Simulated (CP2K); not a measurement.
# Near-edge X-ray absorption of cyclobutanone by TDDFT, part 2 of 2

Wanted: line positions and strengths at the O K edge of cyclobutanone.

CP2K 2026.2; core excitations of cyclobutanone by linear-response TDDFT with core-valence separation.

So far. Step 4 (GW2X correction, O K edge): Against PBEh(45%) in aug-cc-pVDZ, the leading line moves by +4.87 eV, to 531.57 eV. Step 5 (Another functional, O K edge): Against PBEh(45%) in aug-cc-pVDZ, the leading line moves by +5.63 eV, to 532.33 eV; the strength of O1's goes from 0.0434 to 0.0488. The next line of O1 over the strength cut lies 6.79 eV higher, against 5.44.

### 6. GW2X on another functional, O K edge

Level of this step: core excitations by linear-response TDDFT with core-valence separation, all-electron GAPW, PBEh(60%), GW2X correction of the core level (CP2K).

Changed: functional from PBEh(45%) to PBEh(60%) and GW2X switched on. The orbitals of the earlier run with this functional and basis are copied in, so most of the SCF is skipped.

run.inp

```
&GLOBAL
  PROJECT mol
  RUN_TYPE ENERGY
  PRINT_LEVEL LOW
  PREFERRED_DIAG_LIBRARY SCALAPACK
&END GLOBAL
&FORCE_EVAL
  &DFT
    BASIS_SET_FILE_NAME EMSL_BASIS_SETS
    POTENTIAL_FILE_NAME POTENTIAL
    AUTO_BASIS RI_XAS MEDIUM
    CHARGE 0
    &MGRID
      CUTOFF 300
      REL_CUTOFF 50
      NGRIDS 5
    &END MGRID
    &QS
      METHOD GAPW
    &END QS
    &POISSON
      PERIODIC NONE
      PSOLVER WAVELET
    &END POISSON
    &SCF
      SCF_GUESS RESTART
      EPS_SCF 1.0E-07
      MAX_SCF 60
    &END SCF
    &XC
      &XC_FUNCTIONAL
        &HYB_GGA_XC_PBEH
          _BETA 0.60
        &END HYB_GGA_XC_PBEH
      &END XC_FUNCTIONAL
      &HF
        FRACTION 0.6
        &MEMORY
          MAX_MEMORY 6000
        &END MEMORY
      &END HF
    &END XC
    &XAS_TDP
      &DONOR_STATES
        DEFINE_EXCITED BY_INDEX
        ATOM_LIST 1
        STATE_TYPES 1s
        N_SEARCH 5
        LOCALIZE
      &END DONOR_STATES
      TAMM_DANCOFF T
      N_EXCITED 30
      GRID O 150 200
      &KERNEL
        RI_REGION 3
        &XC_FUNCTIONAL
          &HYB_GGA_XC_PBEH
            _BETA 0.60
          &END HYB_GGA_XC_PBEH
        &END XC_FUNCTIONAL
        &EXACT_EXCHANGE
          FRACTION 0.6
        &END EXACT_EXCHANGE
      &END KERNEL
      &GW2X
      &END GW2X
    &END XAS_TDP
    &LOCALIZE
    &END LOCALIZE
  &END DFT
  &SUBSYS
    &CELL
      ABC 13 13 13
      PERIODIC NONE
    &END CELL
    &TOPOLOGY
      &CENTER_COORDINATES
      &END CENTER_COORDINATES
    &END TOPOLOGY
    &COORD
      O     2.270691   -0.362258   -0.587488
      C     1.116872   -0.165043   -0.267961
      C     0.092434    0.930765   -0.606524
      C    -0.974531    0.112468    0.185684
      C     0.106624   -0.934057    0.599981
      H     0.356684    1.904824   -0.170569
      H    -0.081773    1.075102   -1.681426
      H    -1.439217    0.649108    1.019595
      H    -1.766574   -0.302381   -0.447270
      H     0.378017   -0.933657    1.665225
      H    -0.059225   -1.974871    0.290753
    &END COORD
    &KIND O
      BASIS_SET aug-cc-pVDZ
      POTENTIAL ALL
    &END KIND
    &KIND C
      BASIS_SET aug-cc-pVDZ
      POTENTIAL ALL
    &END KIND
    &KIND H
      BASIS_SET aug-cc-pVDZ
      POTENTIAL ALL
    &END KIND
  &END SUBSYS
&END FORCE_EVAL
```

Started as:

```
> OMP_NUM_THREADS=4 cp2k.psmp -i run.inp -o run.out
```

Numbers of over 12 decimals in the logs are rounded to 6 here.

The program printed:

```text
 [... SCF ...]
 Total energy:                                              -231.029171
 [...]
  # Start of calculations for donor state of type 1s for atom   1 of kind O
    The following localized MO(s) have been associated with the donor state(s)
    based on the overlap with the components of a minimal STO basis:
                                             Spin   MO index     overlap(sum)
                                                1          1          0.99635
[...]
4                        0.000122
      Final GW2X shift for this donor MO (eV):  -2.471846
    Calculations done:
    First singlet XAS excitation energy (eV):                529.854778
    Ionization potentials for XPS (GW2X):                    537.921928
  !===========================================================================!
  !     End of TDDFPT driven X-rays absorption spectroscopy calculations      !
  !===========================================================================!
 ENERGY| Total FORCE_EVAL ( QS ) energy [hartree]           -229.818309
```

Wall time 11 s (4 threads of Arm Neoverse V2, shared host); peak memory 1.8 GiB.

The closing ENERGY line (-229.818 Ha) differs from the SCF total energy (-231.029 Ha); it is printed after the GW2X step and isn't used here.

Against PBEh(45%) in aug-cc-pVDZ, the leading line moves by +3.16 eV, to 529.86 eV. The next line of O1 over the strength cut lies 6.78 eV higher, against 5.44.

```csv
atom,GW2X shift (eV),core ionisation energy (eV),leading line (eV),term value (eV)
O1,-2.47,537.92,529.86,8.06
```

### 7. Another basis, O K edge

Changed: basis from aug-cc-pVDZ to pc-2.

run.inp

```
&GLOBAL
  PROJECT mol
  RUN_TYPE ENERGY
  PRINT_LEVEL LOW
  PREFERRED_DIAG_LIBRARY SCALAPACK
&END GLOBAL
&FORCE_EVAL
  &DFT
    BASIS_SET_FILE_NAME EMSL_BASIS_SETS
    POTENTIAL_FILE_NAME POTENTIAL
    AUTO_BASIS RI_XAS MEDIUM
    CHARGE 0
    &MGRID
      CUTOFF 300
      REL_CUTOFF 50
      NGRIDS 5
    &END MGRID
    &QS
      METHOD GAPW
    &END QS
    &POISSON
      PERIODIC NONE
      PSOLVER WAVELET
    &END POISSON
    &SCF
      SCF_GUESS ATOMIC
      EPS_SCF 1.0E-07
      MAX_SCF 60
    &END SCF
    &XC
      &XC_FUNCTIONAL
        &HYB_GGA_XC_PBEH
          _BETA 0.45
        &END HYB_GGA_XC_PBEH
      &END XC_FUNCTIONAL
      &HF
        FRACTION 0.45
        &MEMORY
          MAX_MEMORY 6000
        &END MEMORY
      &END HF
    &END XC
    &XAS_TDP
      &DONOR_STATES
        DEFINE_EXCITED BY_INDEX
        ATOM_LIST 1
        STATE_TYPES 1s
        N_SEARCH 5
        LOCALIZE
      &END DONOR_STATES
      TAMM_DANCOFF T
      N_EXCITED 30
      GRID O 150 200
      &KERNEL
        RI_REGION 3
        &XC_FUNCTIONAL
          &HYB_GGA_XC_PBEH
            _BETA 0.45
          &END HYB_GGA_XC_PBEH
        &END XC_FUNCTIONAL
        &EXACT_EXCHANGE
          FRACTION 0.45
        &END EXACT_EXCHANGE
      &END KERNEL
    &END XAS_TDP
    &LOCALIZE
    &END LOCALIZE
  &END DFT
  &SUBSYS
    &CELL
      ABC 13 13 13
      PERIODIC NONE
    &END CELL
    &TOPOLOGY
      &CENTER_COORDINATES
      &END CENTER_COORDINATES
    &END TOPOLOGY
    &COORD
      O     2.270691   -0.362258   -0.587488
      C     1.116872   -0.165043   -0.267961
      C     0.092434    0.930765   -0.606524
      C    -0.974531    0.112468    0.185684
      C     0.106624   -0.934057    0.599981
      H     0.356684    1.904824   -0.170569
      H    -0.081773    1.075102   -1.681426
      H    -1.439217    0.649108    1.019595
      H    -1.766574   -0.302381   -0.447270
      H     0.378017   -0.933657    1.665225
      H    -0.059225   -1.974871    0.290753
    &END COORD
    &KIND O
      BASIS_SET pc-2
      POTENTIAL ALL
    &END KIND
    &KIND C
      BASIS_SET pc-2
      POTENTIAL ALL
    &END KIND
    &KIND H
      BASIS_SET pc-2
      POTENTIAL ALL
    &END KIND
  &END SUBSYS
&END FORCE_EVAL
```

The program printed:

```text
 [... SCF ...]
 Total energy:                                              -231.067347
 [...]
  # Start of calculations for donor state of type 1s for atom   1 of kind O
    The following localized MO(s) have been associated with the donor state(s)
    based on the overlap with the components of a minimal STO basis:
                                             Spin   MO index     overlap(sum)
                                                1          1          0.99913
    The next best overlap for spin 1 is 0.00000 for MO with index    1
    Mulliken population analysis retricted to the associated MO(s) yields:
                                                  Spin  MO index     charge
                                                     1         1      1.000
    Calculations done:
    First singlet XAS excitation energy (eV):                526.101288
  !===========================================================================!
  !     End of TDDFPT driven X-rays absorption spectroscopy calculations      !
  !===========================================================================!
 ENERGY| Total FORCE_EVAL ( QS ) energy [hartree]           -231.067347
```

Run time: 45 s. Hardware: 4 threads; peak memory 2.8 GiB; 2.2 min of CPU time.

Against PBEh(45%) in aug-cc-pVDZ, the leading line moves by -0.60 eV, to 526.10 eV; the strength of O1's goes from 0.0434 to 0.0455. The next line of O1 over the strength cut lies 6.36 eV higher, against 5.44.

| atom | energy (eV) | states | strength, one atom |
| --- | --- | --- | --- |
| O1 (bonded to C) | 526.10 | 1 | 0.0455 |
|  | 532.46 | 1 | 0.0057 |
|  | 532.50 | 1 | 0.0021 |
|  | 533.84 | 1 | 0.0047 |

### 8. Full TDDFT, O K edge

Changed: the Tamm–Dancoff approximation dropped. The orbitals of the earlier run with this functional and basis are copied in, so most of the SCF is skipped.

run.inp

```
&GLOBAL
  PROJECT mol
  RUN_TYPE ENERGY
  PRINT_LEVEL LOW
  PREFERRED_DIAG_LIBRARY SCALAPACK
&END GLOBAL
&FORCE_EVAL
  &DFT
    BASIS_SET_FILE_NAME EMSL_BASIS_SETS
    POTENTIAL_FILE_NAME POTENTIAL
    AUTO_BASIS RI_XAS MEDIUM
    CHARGE 0
    &MGRID
      CUTOFF 300
      REL_CUTOFF 50
      NGRIDS 5
    &END MGRID
    &QS
      METHOD GAPW
    &END QS
    &POISSON
      PERIODIC NONE
      PSOLVER WAVELET
    &END POISSON
    &SCF
      SCF_GUESS RESTART
      EPS_SCF 1.0E-07
      MAX_SCF 60
    &END SCF
    &XC
      &XC_FUNCTIONAL
        &HYB_GGA_XC_PBEH
          _BETA 0.45
        &END HYB_GGA_XC_PBEH
      &END XC_FUNCTIONAL
      &HF
        FRACTION 0.45
        &MEMORY
          MAX_MEMORY 6000
        &END MEMORY
      &END HF
    &END XC
    &XAS_TDP
      &DONOR_STATES
        DEFINE_EXCITED BY_INDEX
        ATOM_LIST 1
        STATE_TYPES 1s
        N_SEARCH 5
        LOCALIZE
      &END DONOR_STATES
      TAMM_DANCOFF F
      N_EXCITED 30
      GRID O 150 200
      &KERNEL
        RI_REGION 3
        &XC_FUNCTIONAL
          &HYB_GGA_XC_PBEH
            _BETA 0.45
          &END HYB_GGA_XC_PBEH
        &END XC_FUNCTIONAL
        &EXACT_EXCHANGE
          FRACTION 0.45
        &END EXACT_EXCHANGE
      &END KERNEL
    &END XAS_TDP
    &LOCALIZE
    &END LOCALIZE
  &END DFT
  &SUBSYS
    &CELL
      ABC 13 13 13
      PERIODIC NONE
    &END CELL
    &TOPOLOGY
      &CENTER_COORDINATES
      &END CENTER_COORDINATES
    &END TOPOLOGY
    &COORD
      O     2.270691   -0.362258   -0.587488
      C     1.116872   -0.165043   -0.267961
      C     0.092434    0.930765   -0.606524
      C    -0.974531    0.112468    0.185684
      C     0.106624   -0.934057    0.599981
      H     0.356684    1.904824   -0.170569
      H    -0.081773    1.075102   -1.681426
      H    -1.439217    0.649108    1.019595
      H    -1.766574   -0.302381   -0.447270
      H     0.378017   -0.933657    1.665225
      H    -0.059225   -1.974871    0.290753
    &END COORD
    &KIND O
      BASIS_SET aug-cc-pVDZ
      POTENTIAL ALL
    &END KIND
    &KIND C
      BASIS_SET aug-cc-pVDZ
      POTENTIAL ALL
    &END KIND
    &KIND H
      BASIS_SET aug-cc-pVDZ
      POTENTIAL ALL
    &END KIND
  &END SUBSYS
&END FORCE_EVAL
```

The program printed:

```text
 [... SCF ...]
 Total energy:                                              -231.011645
 [...]
  # Start of calculations for donor state of type 1s for atom   1 of kind O
    The following localized MO(s) have been associated with the donor state(s)
    based on the overlap with the components of a minimal STO basis:
                                             Spin   MO index     overlap(sum)
                                                1          1          0.99576
    The next best overlap for spin 1 is 0.00000 for MO with index    1
    Mulliken population analysis retricted to the associated MO(s) yields:
                                                  Spin  MO index     charge
                                                     1         1      0.996
    Calculations done:
    First singlet XAS excitation energy (eV):                526.701132
  !===========================================================================!
  !     End of TDDFPT driven X-rays absorption spectroscopy calculations      !
  !===========================================================================!
 ENERGY| Total FORCE_EVAL ( QS ) energy [hartree]           -231.011645
```

Wall time 10 s (4 threads); peak memory 1.8 GiB.

Against PBEh(45%) in aug-cc-pVDZ, the leading lines stay where they were.

### 9. The O K edge level by level

```
           level  exact exchange (%)  O1 (eV)
       PBEh(45%)                  45   526.70
       PBEh(60%)                  60   532.33
PBEh(45%) + GW2X                  45   531.57
PBEh(60%) + GW2X                  60   529.86
```

Leading lines.

### 10. Results

```yaml
o_1s_ionisation_energy_pbeh_45_gw2x: O1 537.87 eV
o_k_edge_leading_lines_pbeh_45_gw2x: O1 531.57 eV
```

With GW2X the ionisation energy of O1 follows the functional less (537.87 and 537.92 eV) than the term value does (6.30 and 8.06 eV). At the O K edge the leading line of O1 moves from 526.7 eV (PBEh(45%)) to 532.3 eV (PBEh(60%)); with GW2X it lies at 531.6 eV (PBEh(45%)) and 529.9 eV (PBEh(60%)). Lines are vertical, at one geometry, with no vibrational structure. GW2X ionisation energies and lines can be off by 1 to 2 eV either way, and a good line position may hide errors that cancel. These values hold no scalar relativity, about 0.4 eV for O 1s. Rydberg lines, and the discretised continuum above threshold, depend on the basis and the box.

[Banner, clock and machine lines of the logs are left out without a mark of their own.]

[Logs are printed without paths, hosts, clocks, repeated set-up lines and the standing remarks that a program may print on its own settings, such as how far it seeks lower states.]

[Hosts, paths, dates, database ids (printed as entryN), source tags and the programs' standing remarks are cut or masked in the printed files.]
